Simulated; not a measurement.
Ba2C (model cell, started as cuprite): phonons and vibrational spectra. Symmetry: Pn-3m, No. 224, cubic system. The conventional cell has a = 6.182 Å, b = 6.182 Å, c = 6.182 Å, α = 90.00°, β = 90.00°, γ = 90.00°. Nearest to C lie 4 Ba at 2.68 Å. Nearest to Ba lie 2 C at 2.68 Å. Farther neighbours are not listed. The calculation used DFT PBEsol, scalar-relativistic, plane waves, PAW, with cutoff 420 eV, 6×6×6 k-mesh, 2×2×2 q-mesh, Methfessel-Paxton occupations, smearing width 0.2 eV in one of its runs. The space group after relaxation (within 0.01 Å) is Pn-3m. The volume per atom is 39.4 Å³, the electronic character is no gap on this mesh and the highest optical mode at the zone centre (no LO-TO term) is 203 cm⁻¹. The lowest optical zone-centre mode is -114 cm⁻¹ and the lowest mode on the q mesh (acoustic modes at Γ apart) is -132 cm⁻¹. The highest frequency on the path or at a solved wavevector is 233 cm⁻¹. For “imaginary modes on the 2×2×2 q mesh” the answer is yes. It took 5 runs, 2.6 min in all on 8 threads of Arm Neoverse V2, shared host (the runs of this entry). Modes are clearly imaginary (beyond 10i cm⁻¹) at 4 of the 4 irreducible wavevectors, most at q = (0, 0, -0.5) (131.7i cm⁻¹), so this structure is not a minimum of the energy. The optical modes at Γ span -114 to 203 cm⁻¹ (negative means imaginary). The structure was built from a prototype and need not be the compound's stable phase. The program's warnings: phonon interpolation lacks quadrupole term and vibrations at or below zero. With no gap, or one that is small against the smearing, the frequencies hang on the k mesh and the smearing, most of all near Kohn anomalies. Spin-orbit coupling is left out, which can matter for the heavy elements here. The starting cell was built on a prototype and not taken from a measurement, so the phase need not exist. These are harmonic frequencies at zero temperature: anharmonic shifts, linewidths and thermal expansion are left out.

```xyz
6
Lattice="6.1821 0.0000 0.0000 0.0000 6.1821 0.0000 0.0000 0.0000 6.1821" Properties=species:S:1:pos:R:3 pbc="T T T"
C     0.0000    0.0000    0.0000
C     3.0910    3.0910    3.0910
Ba    1.5455    1.5455    1.5455
Ba    4.6366    4.6366    1.5455
Ba    4.6366    1.5455    4.6366
Ba    1.5455    4.6366    4.6366
```

[Logs are printed without paths, hosts, clocks, repeated set-up lines and the standing remarks that a program may print on its own settings, such as how far it seeks lower states.]

[Hosts, paths, dates, database ids (printed as entryN), source tags and the programs' standing remarks are cut or masked in the printed files.]
